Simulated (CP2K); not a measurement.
# Inner-shell spectrum of vinylacetonitrile, part 3 of 3

Aim: the absorption lines of gas-phase vinylacetonitrile (C K edge), atom by atom, and how they depend on functional, basis and the core-level correction.

CP2K 2026.2; core excitations of vinylacetonitrile by linear-response TDDFT with core-valence separation.

So far. Step 5 (Another basis, C K edge): Against PBEh(45%) in aug-cc-pVDZ, the leading lines move by -0.34 eV (C1, to 280.62), -0.35 eV (C2, to 281.00), -0.12 eV (C3, to 285.05) and -0.32 eV (C4, to 282.22); the strength of C1's goes from 0.0514 to 0.0545. The next line of C1 over the strength cut lies 4.12 eV higher, against 3.32. Step 6 (Full TDDFT, C K edge): Against PBEh(45%) in aug-cc-pVDZ, the leading lines stay where they were.

## (7) Another input, C K edge

Level of this step: core excitations by linear-response TDDFT with core-valence separation, all-electron GAPW, PBEh(45%) (CP2K).

In this try the input is made faulty on purpose, to show what that does.

Contents of run.inp:

```
&GLOBAL
  PROJECT mol
  RUN_TYPE ENERGY
  PRINT_LEVEL LOW
  PREFERRED_DIAG_LIBRARY SCALAPACK
&END GLOBAL
&FORCE_EVAL
  &DFT
    BASIS_SET_FILE_NAME EMSL_BASIS_SETS
    POTENTIAL_FILE_NAME POTENTIAL
    AUTO_BASIS RI_XAS MEDIUM
    CHARGE 0
    &MGRID
      CUTOFF 300
      REL_CUTOFF 50
      NGRIDS 5
    &END MGRID
    &QS
      METHOD GAPW
    &END QS
    &POISSON
      PERIODIC NONE
      PSOLVER WAVELET
    &END POISSON
    &SCF
      SCF_GUESS ATOMIC
      EPS_SCF 1.0E-07
      MAX_SCF 3
    &END SCF
    &XC
      &XC_FUNCTIONAL
        &HYB_GGA_XC_PBEH
          _BETA 0.45
        &END HYB_GGA_XC_PBEH
      &END XC_FUNCTIONAL
      &HF
        FRACTION 0.45
        &MEMORY
          MAX_MEMORY 4800
        &END MEMORY
      &END HF
    &END XC
    &XAS_TDP
      &DONOR_STATES
        DEFINE_EXCITED BY_INDEX
        ATOM_LIST 1 2 3 4
        STATE_TYPES 1s 1s 1s 1s
        N_SEARCH 5
        LOCALIZE
      &END DONOR_STATES
      TAMM_DANCOFF T
      N_EXCITED 30
      GRID C 150 200
      &KERNEL
        RI_REGION 3
        &XC_FUNCTIONAL
          &HYB_GGA_XC_PBEH
            _BETA 0.45
          &END HYB_GGA_XC_PBEH
        &END XC_FUNCTIONAL
        &EXACT_EXCHANGE
          FRACTION 0.45
        &END EXACT_EXCHANGE
      &END KERNEL
    &END XAS_TDP
    &LOCALIZE
    &END LOCALIZE
  &END DFT
  &SUBSYS
    &CELL
      ABC 13 13 13
      PERIODIC NONE
    &END CELL
    &TOPOLOGY
      &CENTER_COORDINATES
      &END CENTER_COORDINATES
    &END TOPOLOGY
    &COORD
      C    -1.480406   -0.817722   -0.042727
      C    -0.371817   -0.271181   -0.545114
      C     0.871479    0.022144    0.266015
      C     1.237566    1.439144    0.223940
      N     1.513167    2.569155    0.172911
      H    -2.343921   -1.018615   -0.676349
      H    -1.566824   -1.082402    1.012753
      H    -0.319433   -0.006518   -1.603361
      H     1.727888   -0.554616   -0.122845
      H     0.732301   -0.279389    1.314778
    &END COORD
    &KIND C
      BASIS_SET aug-cc-pVDZ
      POTENTIAL ALL
    &END KIND
    &KIND N
      BASIS_SET aug-cc-pVDZ
      POTENTIAL ALL
    &END KIND
    &KIND H
      BASIS_SET aug-cc-pVDZ
      POTENTIAL ALL
    &END KIND
  &END SUBSYS
&END FORCE_EVAL
```

Run with:

```bash
OMP_NUM_THREADS=2 cp2k.psmp -i run.inp -o run.out
```

Numbers of over 12 decimals in the logs are rounded to 6 here.

Log:

```text
[banner, memory and clock lines left out]
 [... set-up lines ...]
 [... banner ...]
 TOTAL NUMBERS AND MAXIMUM NUMBERS
  Total number of            - Atomic kinds:                                   3
                             - Atoms:                                         10
                             - Shell sets:                                    65
                             - Shells:                                        70
                             - Primitive Cartesian functions:                120
                             - Cartesian basis functions:                    170
                             - Spherical basis functions:                    160
  Maximum angular momentum of the orbital basis functions:                     2
 SCF PARAMETERS         Density guess:                                    ATOMIC
                        max_scf:                                               3
                        max_scf_history:                                       0
                        max_diis:                                              4
                        eps_scf:                                        1.00E-07
                        eps_scf_history:                                0.00E+00
                        eps_diis:                                       1.00E-01
                        eps_eigval:                                     1.00E-05
                        level_shift [a.u.]:                             0.000000
                        Mixing method:                           DIRECT_P_MIXING
                        No outer SCF
 Extrapolation method: initial_guess
 Number of electrons:                                                         36
 Number of occupied orbitals:                                                 18
 Number of molecular orbitals:                                                18
 Number of orbital functions:                                                160
 Number of independent orbital functions:                                    160
 SCF WAVEFUNCTION OPTIMIZATION
  Step     Update method      Time    Convergence         Total energy    Change
     1 P_Mix/Diag. 0.40E+00    9.5     0.67251016      -211.0251903342 -2.11E+02
     2 P_Mix/Diag. 0.40E+00    2.2     0.46613408      -210.4107184991  6.14E-01
     3 P_Mix/Diag. 0.40E+00    2.2     0.25201524      -210.1511014061  2.60E-01
  Leaving inner SCF loop after reaching     3 steps.
  Electronic density on regular grids:        -26.7120306954        9.2879693046
  Core density on regular grids:               36.0000000000       -0.0000000000
  Hard and soft densities (Lebedev):         -190.9878821164     -181.6999125977
  Total Rho_soft + Rho1_hard - Rho1_soft      -36.0000002141
  Total charge density (r-space):              -0.0000002141
  Total Rho_soft + Rho0_soft (g-space):        -0.0000002655
  Overlap energy of the core charge distribution:               3.16963e-05
  Self energy of the core charge distribution:               -171.302933
  Core Hamiltonian energy:                                    -35.490746
  Hartree energy:                                              67.556316
  Exchange-correlation energy:                                 -6.724004
  Hartree-Fock Exchange energy:                               -12.917320
  GAPW| Exc from hard and soft atomic rho1:                   -10.236028
  GAPW| local Eh = 1 center integrals:                        -41.036418
  Total energy:                                              -210.151101
 *******************************************************************************
 *   ___                                                                       *
 *  /   \                                                                      *
 * [ABORT]                                                                     *
 *  \___/     SCF run NOT converged. To continue the calculation regardless,   *
 *    |             please set the keyword IGNORE_CONVERGENCE_FAILURE.         *
 *  O/|                                                                        *
 * /| |                                                                        *
 * / \                                                            qs_scf.F:702 *
 *******************************************************************************
```

Wall time 16 s (2 threads of Arm Neoverse V1, shared host); peak memory 1.5 GiB.

The run stopped without converging, so none of its numbers is a property of the system.

The fault put into the input: the SCF is cut at three steps.

## (8) The C K edge level by level

```tsv
level	exact exchange (%)	C1 (eV)	C2 (eV)	C3 (eV)	C4 (eV)
PBEh(45%)	45	280.96	281.35	285.17*	282.54
PBEh(45%) + GW2X	45	287.18	287.26	291.38*	289.16
```

Leading lines; a star marks one with a weaker line over the strength cut below it.

## (9) Outcome

```json
{
 "C 1s ionisation energy, PBEh(45%) + GW2X": "C1 292.68, C2 292.84, C3 293.85 and C4 293.88 eV",
 "C K edge, leading lines, PBEh(45%) + GW2X": "C1 287.18 eV, C2 287.26 eV, C3 291.38 eV and C4 289.16 eV"
}
```

What this shows: At PBEh(45%) + GW2X the leading lines run from C1 (bonded to C and 2 H) to C3 (bonded to 2 C and 2 H) over 4.20 eV. Not shown: BHandHLYP + GW2X at the C K edge and BHandHLYP at the C K edge, which gave a spurious low root or one that runs against the share of exact exchange. Lines are vertical, at one geometry, with no vibrational structure. GW2X ionisation energies and lines can be off by 1 to 2 eV either way, and a good line position may hide errors that cancel. These values hold no scalar relativity, about 0.1 eV for C 1s. Rydberg lines, and the discretised continuum above threshold, depend on the basis and the box.

[Banner, clock and machine lines of the logs are left out without a mark of their own.]

[Logs are printed without paths, hosts, clocks, repeated set-up lines and the standing remarks that a program may print on its own settings, such as how far it seeks lower states.]

[Hosts, paths, dates, database ids (printed as entryN), source tags and the programs' standing remarks are cut or masked in the printed files.]
